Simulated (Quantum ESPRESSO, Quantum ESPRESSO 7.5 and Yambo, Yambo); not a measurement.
# AlAs (honeycomb monolayer): a self-consistent loop beyond G0W0, cycle by cycle

How far does self-consistency move the gap of AlAs (honeycomb monolayer)?

Program: Quantum ESPRESSO 7.5 and Yambo 5.3.0. Level of theory: PBE and many-body steps on it, plane waves. Results are calculated unless marked as measured.

## Step 1: The starting structure

The cell holds 2 atoms: 1 Al and 1 As. Cell: a = 4.059 Å, b = 4.059 Å, c = 14.000 Å, α = 90.0°, β = 90.0°, γ = 120.0°. Vacuum lies along c.

The structure was relaxed with PBE. The runs that relaxed it are not among those shown.

## Step 2: Empty states on the mesh, 6×6×1 mesh, 69 bands

This step: Quantum ESPRESSO 7.5; DFT, PBE, plane waves, norm-conserving pseudopotentials.

The sums over transitions need many empty states on a uniform mesh; this step solves for them.

Contents of pw.in:

```
&control
  calculation = 'nscf'
  prefix = 'x'
  outdir = 'o'
  pseudo_dir = 'pseudo'
/
&system
  ibrav = 0
  nat = 2
  ntyp = 2
  ecutwfc = 100.0
  nbnd = 69
  force_symmorphic = .true.
/
&electrons
  conv_thr = 1e-9
  electron_maxstep = 80
  diago_full_acc = .true.
  diago_thr_init = 5e-6
/
ATOMIC_SPECIES
  Al 26.982 Al.upf
  As 74.922 As.upf
CELL_PARAMETERS angstrom
  4.0593090467 -0.0000000002 0.0000000000
  -2.0296545232 3.5154647563 0.0000000000
  0.0000000000 0.0000000000 14.0000000000
ATOMIC_POSITIONS crystal
  Al 0.3333333333 0.6666666667 0.4842778757
  As 0.6666666667 0.3333333333 0.5157221243
K_POINTS automatic
  6 6 1 0 0 0
```

The run is started by

```sh
$ OMP_NUM_THREADS=1 mpirun -n 4 pw.x -nk 4 -in pw.in > pw.out
```

What it wrote:

```text
Program PWSCF v.7.5 starts

     This program is part of the open-source Quantum ESPRESSO suite
     for quantum simulation of materials; please cite
         "P. Giannozzi et al., J. Phys.:Condens. Matter 21 395502 (2009);
         "P. Giannozzi et al., J. Phys.:Condens. Matter 29 465901 (2017);
         "P. Giannozzi et al., J. Chem. Phys. 152 154105 (2020);
     in publications or presentations arising from this work. More details at

     Atomic positions and unit cell read from directory:
     o/x.save/

     Message from routine setup:
[...]
-186.2790-129.6697-129.6697-129.6390 -36.6981 -36.6970 -36.6445 -36.6443
[...]
18.1916  18.7033  18.7864  19.0466  19.2195  19.8942  19.9377  20.1915
    20.2211  20.3310  20.6170  20.6306  20.8437  21.6401  22.2434  22.4855
    22.6668  23.0210  23.2429  23.3546  23.4802

          k =-0.0000-0.5774 0.0000 ( 22818 PWs)   bands (ev):

     [... further k-points ...]

     highest occupied, lowest unoccupied level (ev):    -2.4425   -0.7556

     XML data file, pseudopotentials, collected wavefunctions

=------------------------------------------------------------------------------=
   JOB DONE.
=------------------------------------------------------------------------------=
```

Elapsed: 32 s, on 4 MPI ranks of Arm Neoverse V1, shared host; peak memory 0.96 GiB.

Numbers from this step:

* gap: 1.687 eV
* k of the valence top: 0.3333, 0.3333, 0
* k of the conduction bottom: 0, 0, 0
* least direct gap: 2.155 eV
* k points computed: 7
* lowest point of the top converged band, above the valence top: 24.76 eV

On this mesh the gap is 1.687 eV.

The density comes from a self-consistent run that is not shown.

## Step 3: Conversion and set-up

This step: Yambo 5.3.0; conversion and set-up on PBE, plane waves, norm-conserving pseudopotentials.

The states are converted to the many-body program's format and the q mesh is built.

The run is started by

```sh
$ (cd o/x.save; p2y > p2y.log; mv SAVE ../..); yambo > setup.log
```

What it wrote:

```text
 Yambo, version 5.3.0

 [02] CORE Variables Setup
 =========================

  [02.01] Unit cells
  ==================

  Cell kind             :  HCP
  Atoms in the cell     :  Al  As
  number of Al atoms    :  1
  number of As atoms    :  1

  List of atomic masses
  Mass of Al    :  26.98200
  Mass of As    :  74.92200

  List of atomic coordinates    : [cc]
  Al1       : -0.19458E-09   4.4288       12.812      order 1
  As1       :   3.83549   2.21442  13.64403  order 2

  Alat factors          :   7.67098   6.64327  26.45617 [a.u.]
[...]
BZ  Q-points                                      :   36

 K/Q-points units:
 rlu = crystal or reduced units; cc = cartesian coordinates; iku = interal k-units

 Q [1]          [rlu]:  0.000000  0.000000  0.000000
 Q [2]          [rlu]: -0.14235E-17  0.16667       0.0000
 Q [3]          [rlu]: -0.28470E-17  0.33333       0.0000
 Q [4]          [rlu]:  0.42704E-17 -0.50000       0.0000
 Q [5]          [rlu]:  0.166667  0.166667  0.000000
 Q [6]          [rlu]:  0.166667  0.333333  0.000000
 Q [7]          [rlu]:  0.333333  0.333333  0.000000

  [03.01] X indexes
  =================

   [03.01.01] Sigma indexes
   ========================

 [06] Game Over & Game summary
```

## Step 4: G0W0

Now the one-shot GW correction: screening in the RPA, then the self-energy of the levels asked for.

This step: G0W0 on PBE, plane waves, norm-conserving pseudopotentials.

Contents of gw1.in:

```
HF_and_locXC
gw0
dyson
ppa
em1d
rim_cut
rim_w
RandQpts= 3000000
RandGvec= 100 RL
CUTGeo= "slab z"
RandGvecW= 9 RL
EXXRLvcs= 100 Ry
VXCRLvcs= 400 Ry
Chimod= "HARTREE"
% BndsRnXp
 1 | 69 |
%
NGsBlkXp= 5.5 Ry
% LongDrXp
 1 | 1 | 0 |
%
% GbndRnge
 1 | 69 |
%
DysSolver= "n"
ExtendOut
PPAPntXp= 27.21138 eV
% QPkrange
 1 | 7 | 10 | 17 |
%
```

The run is started by

```sh
$ OMP_NUM_THREADS=1 mpirun -n 4 yambo -F gw1.in -J gw1 -C gw1 > gw1.log
```

What it wrote:

```text
 Yambo, version 5.3.0

 [02] CORE Variables Setup
 =========================

  [... cell, symmetries and grids as in the set-up ...]

  [02.05] Energies & Occupations
  ==============================

  [X] === General ===
  [X] Electronic Temperature                        :  0.000000  0.000000 [eV K]
  [X] Bosonic    Temperature                        :  0.000000  0.000000 [eV K]
  [X] Finite Temperature mode                       : no
  [X] El. density                                   :  0.13014E+24 [cm-3]
  [X] Fermi Level                                   : -2.442539 [eV]

  [X] === Gaps and Widths ===
  [X] Conduction Band Min                           :  1.686942 [eV]
  [X] Valence Band Max                              :  0.000000 [eV]
  [X] Filled Bands                                  :  13
  [X] Empty Bands                                   :   14   69
  [X] Direct Gap                                    :  2.154843 [eV]
  [X] Direct Gap localized at k                     :   7
  [X] Indirect Gap                                  :  1.686942 [eV]
  [X] Indirect Gap between kpts                     :   7   1
  [X] Last valence band width                       :  1.143957 [eV]
  [X] 1st conduction band width                     :  1.510062 [eV]

 [03] Transferred momenta grid and indexing
 ==========================================

 IBZ Q-points                                      :   7
 BZ  Q-points                                      :   36

 K/Q-points units:
 rlu = crystal or reduced units; cc = cartesian coordinates; iku = interal k-units

 Q [1]          [rlu]:  0.000000  0.000000  0.000000
 Q [2]          [rlu]: -0.14235E-17  0.16667       0.0000
 Q [3]          [rlu]: -0.28470E-17  0.33333       0.0000
 Q [4]          [rlu]:  0.42704E-17 -0.50000       0.0000
 Q [5]          [rlu]:  0.166667  0.166667  0.000000
 Q [6]          [rlu]:  0.166667  0.333333  0.000000
 Q [7]          [rlu]:  0.333333  0.333333  0.000000

 [04] Coloumb potential Random Integration (RIM)
 ===============================================

 Performing RIM of v_slab

  [04.01] RIM initialization
  ==========================

  * Diagonal components only detected *

  8 x (sBL volume)        :  0.040885 [a.u.]
  sBZ random points       :  3000000
  Points outside the sBZ  :  24001124
  RL volume               :  0.183984 [a.u.]
  Integrated volume       :  0.183975 [a.u.]

  [04.02] RIM integrals
  =====================

  Gamma point sphere radius             :  0.037013 [a.u.]
  Points outside the sphere             :  2398760
  [Int_sBZ(q=0) 1/q^2]*(Vol_sBZ)^(-1/3) =:  7.400182
                                 should be <:  7.795600

  Summary of Coulomb integrals for non-metallic bands |Q|[au] RIM/Bare

  Q [1] 0.100000E-4 0.949277 * Q [2] 0.157633 0.959241
  Q [5] 0.273028 1.011987 * Q [3] 0.315266 1.015442
  Q [6] 0.417058 1.014970 * Q [4] 0.472899 1.013468
  Q [7] 0.546057 1.010647
  Non-periodic chartesian directions : none
  Optical renormalization            :  26.45617 [au]
  Polarizability dimension           : length

 [05] Coloumb potential CutOffslab
 =================================

 Cut directionsZ
 Slab Cutoff:Z
 Symmetry test passed : yes

 [06] Dipoles
 ============

  [06.01] Setup: observables and procedures
  =========================================

 [07] Dynamic Dielectric Matrix (PPA)
 ====================================

 [WR./gw1//ndb.pp]---------------------------------------------------------------
  Brillouin Zone Q/K grids (IBZ/BZ)                :    7   36    7   36
  RL vectors                                       :  26279 [WF]
  Coulomb cutoff potential                         : slab z
  Electronic Temperature                           :  0.000000 [K]
  Bosonic    Temperature                           :  0.000000 [K]
  PPA    diel. fun.  energies                      : Perdew, Burke & Ernzerhof(X)+Perdew, Burke & Ernzerhof(C)
  wavefunctions                                    : Perdew, Burke & Ernzerhof(X)+Perdew, Burke & Ernzerhof(C)
[...]
<13|nlXC|13> = -14.85422 -0.12992E-16 <13|lXC|13> = -12.81429  0.18882E-15
 <14|nlXC|14> = -6.559742 -0.15195E-17 <14|lXC|14> = -10.13357 -0.54416E-26
 <15|nlXC|15> = -2.335084 -0.22211E-18 <15|lXC|15> = -4.887451  0.18882E-15
[...]
Corrections @ K [2] :  [eV]
[...]
Corrections @ K [3] :  [eV]
[...]
Corrections @ K [4] :  [eV]
[...]
Corrections @ K [5] :  [eV]
[...]
Corrections @ K [6] :  [eV]
[...]
Corrections @ K [7] :  [eV]
[...]
<15|nlXC|15> = -2.958067 -0.91557E-18 <15|lXC|15> = -6.624065 -0.35403E-16
 <16|nlXC|16> = -5.034700 -0.16250E-17 <16|lXC|16> = -9.813539  0.94408E-16
 <17|nlXC|17> = -4.317330  0.31602E-17 <17|lXC|17> = -8.577433  0.23602E-16

  [08.01] Hartree-Fock occupations report
  =======================================

  [Hartree-Fock] === General ===
  [Hartree-Fock] Electronic Temperature             :  0.000000  0.000000 [eV K]
  [Hartree-Fock] Bosonic    Temperature             :  0.000000  0.000000 [eV K]
  [Hartree-Fock] Finite Temperature mode            : no
  [Hartree-Fock] El. density                        :  0.13014E+24 [cm-3]
  [Hartree-Fock] Fermi Level                        : -2.442539 [eV]

  [Hartree-Fock] === Gaps and Widths ===
  [Hartree-Fock] Conduction Band Min                :  5.260770 [eV]
  [Hartree-Fock] Valence Band Max                   : -1.897637 [eV]
  [Hartree-Fock] Filled Bands                       :  13
  [Hartree-Fock] Empty Bands                        :   14   69
  [Hartree-Fock] Direct Gap                         :  7.542970 [eV]
  [Hartree-Fock] Direct Gap localized at k          :   7
  [Hartree-Fock] Indirect Gap                       :  7.158407 [eV]
  [Hartree-Fock] Indirect Gap between kpts          :   7   1
  [Hartree-Fock] Last valence band width            :  1.760559 [eV]
  [Hartree-Fock] 1st conduction band width          :  1.688835 [eV]

 [09] Dyson equation: Newton solver
 ==================================

  [09.01] RIM-W interpolation
  ===========================

  [WARNING] RIM-W works only for 2D semiconductors with slab cutoff
  Found compatible q grid: 2D
  q_min[ 1 ]:  0.16667      0.44747E-11   0.0000     [rlu]
   0.166667  0.083333  0.000000 [iku]
  q_min[ 2 ]:  0.14235E-17  0.16667       0.0000     [rlu]
   0.94819E-11  0.16667       0.0000     [iku]
  G-vectors :  13
  G-vectors loaded:  139
  Number of interpolated frequencies:  2

  Evaluating coefficients q = 0
  Evaluating coefficients q = 0

  [09.02] RIM-W integrals
  =======================

  8 x (sBL volume)        :  0.040885 [a.u.]
  sBZ random points       :  3000000
  Points outside the sBZ  :  24001124
  RL volume               :  0.183984 [a.u.]
  Integrated volume       :  0.183975 [a.u.]

  [09.03] RIM integrals
  =====================

  Comparison between head Wc = W - v averages: < Wc > [au] RIM-W/RIM

   < -Wc [Q = 1] > 0.249231E-1 0.239545E-4 * < -Wc [Q = 2] > 0.004550 0.004390
   < -Wc [Q = 3] > 0.852386E-3 0.834255E-3 * < -Wc [Q = 4] > 0.281935E-3 0.277977E-3
   < -Wc [Q = 5] > 0.001245 0.001215 * < -Wc [Q = 6] > 0.405877E-3 0.400396E-3
   < -Wc [Q = 7] > 0.193266E-3 0.191810E-3

  Comparison between head Wc = W - v averages: < Wc > [au] RIM-W/RIM

   < -Wc [G = 1,G`=0] > 0.249231E-1 0.239545E-4 * < -Wc [G = 2,G`=0] >-0.001584 0.000000
   < -Wc [G = 3,G`=0] >-0.001584 0.000000 * < -Wc [G = 4,G`=0] > 0.906180E-4  0.00000
   < -Wc [G = 5,G`=0] > 0.906185E-4  0.00000 * < -Wc [G = 6,G`=0] >-0.212774E-4  0.00000
   < -Wc [G = 7,G`=0] >-0.212769E-4  0.00000 * < -Wc [G = 8,G`=0] >-0.671982E-5  0.00000
   < -Wc [G = 9,G`=0] >-0.977073E-5  0.00000 * < -Wc [G = 10,G`=0] >-0.670707E-5  0.00000
   < -Wc [G = 11,G`=0] >-0.683269E-5  0.00000 * < -Wc [G = 12,G`=0] >-0.974074E-5  0.00000
   < -Wc [G = 13,G`=0] >-0.682492E-5  0.00000

 [10] G0W0 (W PPA)
 =================

 [  GW  ] Bands range     :    1   69
 [GW/PPA] G damping       :  0.100000 [eV]

 QP @ state[ 1 ] K range:   1   7
 QP @ state[ 1 ] b range:  10  17

  Sc/G bands                                       :    1   69
  Sc/G damping                                     :  0.100000 ev
  Sc bands terminator                              : no
  Sx RL components                                 :  22693

  QP @ state[ 1 ] K range                          :   1   7
  QP @ state[ 1 ] b range                          :  10  17
  GF energies kind                                 : Perdew, Burke & Ernzerhof(X)+Perdew, Burke & Ernzerhof(C)
  GF WF`s kind                                     : Perdew, Burke & Ernzerhof(X)+Perdew, Burke & Ernzerhof(C)
  Xs energies kind                                 : Perdew, Burke & Ernzerhof(X)+Perdew, Burke & Ernzerhof(C)
  Xs WF`s kind                                     : Perdew, Burke & Ernzerhof(X)+Perdew, Burke & Ernzerhof(C)

 [14] Game Over & Game summary
```

Numbers from this step:

| Item | Value |
| --- | --- |
| G0W0 gap on the mesh | 3.105 eV |
| starting gap on the mesh | 1.687 eV |
| k of the valence top | 0.3333, 0.3333, 0 |
| k of the conduction bottom | 0, 0, 0 |
| least direct G0W0 gap on the computed points | 3.251 eV |
| Z at the valence top | 0.7464 |
| Z at the conduction bottom | 0.7652 |

The gap on the mesh goes from 1.69 eV to 3.11 eV, a correction of +1.42 eV.

## Step 5: evGW0, cycle 1

This step: evGW0 on PBE, plane waves, norm-conserving pseudopotentials.

gw2.in, as its differences from gw1.in of step 4:

```diff
@@ -30 +30,2 @@
 %
+GfnQPdb= "E < ./gw1/ndb.QP"
```

The run is started by

```sh
$ OMP_NUM_THREADS=1 mpirun -n 4 yambo -F gw2.in -J gw2,gw1_W -C gw2 > gw2.log
```

What it wrote:

```text
 Yambo, version 5.3.0

 [02] CORE Variables Setup
 =========================

  [... cell, symmetries and grids as in the set-up ...]

  [02.05] Energies & Occupations
  ==============================

  [X] === General ===
  [X] Electronic Temperature                        :  0.000000  0.000000 [eV K]
  [X] Bosonic    Temperature                        :  0.000000  0.000000 [eV K]
  [X] Finite Temperature mode                       : no
  [X] El. density                                   :  0.13014E+24 [cm-3]
  [X] Fermi Level                                   : -2.442539 [eV]

  [X] === Gaps and Widths ===
  [X] Conduction Band Min                           :  1.686942 [eV]
  [X] Valence Band Max                              :  0.000000 [eV]
  [X] Filled Bands                                  :  13
  [X] Empty Bands                                   :   14   69
  [X] Direct Gap                                    :  2.154843 [eV]
  [X] Direct Gap localized at k                     :   7
  [X] Indirect Gap                                  :  1.686942 [eV]
  [X] Indirect Gap between kpts                     :   7   1
  [X] Last valence band width                       :  1.143957 [eV]
  [X] 1st conduction band width                     :  1.510062 [eV]

 [03] Transferred momenta grid and indexing
 ==========================================

 IBZ Q-points                                      :   7
 BZ  Q-points                                      :   36

 K/Q-points units:
 rlu = crystal or reduced units; cc = cartesian coordinates; iku = interal k-units

 Q [1]          [rlu]:  0.000000  0.000000  0.000000
 Q [2]          [rlu]: -0.14235E-17  0.16667       0.0000
 Q [3]          [rlu]: -0.28470E-17  0.33333       0.0000
[...]
[G+QP] Indirect Gap                               :  3.105271 [eV]
  [G+QP] Indirect Gap between kpts                  :   7   1
  [G+QP] Last valence band width                    :  1.387818 [eV]
  [G+QP] 1st conduction band width                  :  1.436142 [eV]

  [coarse-grid] Minimum Bare Gap        [ev]:  1.686942
  [coarse-grid] Minimum Gap Correction  [ev]:  1.418329

  Eqp @ K [1]
  -173.4679 -120.1170 -120.1170 -120.0881  -32.4966  -32.4966  -32.4460  -32.4460
  -32.44123 -10.37399  -2.38777  -0.46248  -0.46282   3.10527   4.67971   6.27163
    6.27164   6.08557   6.33675   7.92155   9.26733  10.06451  10.16228  10.88472
[...]
Eqp @ K [2]
[...]
Eqp @ K [3]
[...]
Eqp @ K [4]
[...]
Eqp @ K [5]
[...]
Eqp @ K [6]
[...]
Eqp @ K [7]
[...]
8.36158   8.15142   8.65709   9.05797   9.32955   9.87643  10.02066  10.09258
   10.20414  10.37608  10.55419  12.46163  12.96254  12.96954  13.07398  13.25578

 [08] Dipoles
 ============

  [08.01] Setup: observables and procedures
  =========================================

 [09] Dynamic Dielectric Matrix (PPA)
 ====================================

  Sc/G bands                                       :    1   69
  Sc/G damping                                     :  0.100000 ev
  Sc bands terminator                              : no
  Sx RL components                                 :  22693

  QP @ state[ 1 ] K range                          :   1   7
  QP @ state[ 1 ] b range                          :  10  17
  GF energies kind                                 : Perdew, Burke & Ernzerhof(X)+Perdew, Burke & Ernzerhof(C)+ E < ./gw1/ndb.QP + @E Fit
  GF WF`s kind                                     : Perdew, Burke & Ernzerhof(X)+Perdew, Burke & Ernzerhof(C)
  Xs energies kind                                 : Perdew, Burke & Ernzerhof(X)+Perdew, Burke & Ernzerhof(C)
  Xs WF`s kind                                     : Perdew, Burke & Ernzerhof(X)+Perdew, Burke & Ernzerhof(C)

 [16] Game Over & Game summary
```

Numbers from this step:

| Item | Value |
| --- | --- |
| quasiparticle gap on the mesh | 3.330 eV |
| gap of the density functional on the mesh | 1.687 eV |
| k of the valence top | 0.3333, 0.3333, 0 |
| k of the conduction bottom | 0, 0, 0 |
| least direct quasiparticle gap on the computed points | 3.450 eV |
| Z at the valence top | 0.7519 |
| Z at the conduction bottom | 0.8023 |

Against G0W0 in Yambo (6×6×1 mesh, 69 bands, screening to 74.8 eV, Godby-Needs plasmon pole), the gap moves by +0.224 eV.

The program's own table gives 3.610 eV, which is too large where the input levels are shifted: this version takes Σc at the unshifted level E₀, yet steps from the shifted one. The value above is the Newton step from E₀, E₀ + Z(Σc + Σx − Vxc), rebuilt from the printed columns.

## Step 6: evGW0, cycle 2

The corrected levels of the last cycle go back in.

gw3.in, as its differences from gw2.in of step 5:

```diff
@@ -30,2 +30,2 @@
 %
-GfnQPdb= "E < ./gw1/ndb.QP"
+GfnQPdb= "E < ./gw2_fix/ndb.QP"
```

The run is started by

```sh
$ OMP_NUM_THREADS=1 mpirun -n 4 yambo -F gw3.in -J gw3,gw1_W -C gw3 > gw3.log
```

What it wrote:

```text
 Yambo, version 5.3.0

 [02] CORE Variables Setup
 =========================

  [... cell, symmetries and grids as in the set-up ...]

  [02.05] Energies & Occupations
  ==============================

  [X] === General ===
  [X] Electronic Temperature                        :  0.000000  0.000000 [eV K]
  [X] Bosonic    Temperature                        :  0.000000  0.000000 [eV K]
  [X] Finite Temperature mode                       : no
  [X] El. density                                   :  0.13014E+24 [cm-3]
[...]
Sx RL components                                 :  22693

  QP @ state[ 1 ] K range                          :   1   7
  QP @ state[ 1 ] b range                          :  10  17
  GF energies kind                                 : Perdew, Burke & Ernzerhof(X)+Perdew, Burke & Ernzerhof(C)+ E < ./gw1/ndb.QP + @E Fit+ E < ./gw2_fix/
  GF WF`s kind                                     : Perdew, Burke & Ernzerhof(X)+Perdew, Burke & Ernzerhof(C)
  Xs energies kind                                 : Perdew, Burke & Ernzerhof(X)+Perdew, Burke & Ernzerhof(C)
  Xs WF`s kind                                     : Perdew, Burke & Ernzerhof(X)+Perdew, Burke & Ernzerhof(C)

 [16] Game Over & Game summary
```

Numbers from this step:

```
quasiparticle gap on the mesh                         : 3.361 eV
gap of the density functional on the mesh             : 1.687 eV
k of the valence top                                  : 0.3333, 0.3333, 0
k of the conduction bottom                            : 0, 0, 0
least direct quasiparticle gap on the computed points : 3.481 eV
```

Against the cycle before, the gap moves by +0.031 eV.

The program's own table gives 3.678 eV, which is too large where the input levels are shifted: this version takes Σc at the unshifted level E₀, yet steps from the shifted one. The value above is the Newton step from E₀, E₀ + Z(Σc + Σx − Vxc), rebuilt from the printed columns.

(Part 1 of 2 ends here.)

[Paths, hosts, dates, memory and timing lines, banners, echoed tables and standing remarks are left out of the program output.]

[Logs are printed without paths, hosts, clocks, repeated set-up lines and the standing remarks that a program may print on its own settings, such as how far it seeks lower states.]

[Runs of the session that timed out or met a known fault of the program may be left out.]

[Hosts, paths, dates, database ids (printed as entryN), source tags and the programs' standing remarks are cut or masked in the printed files.]
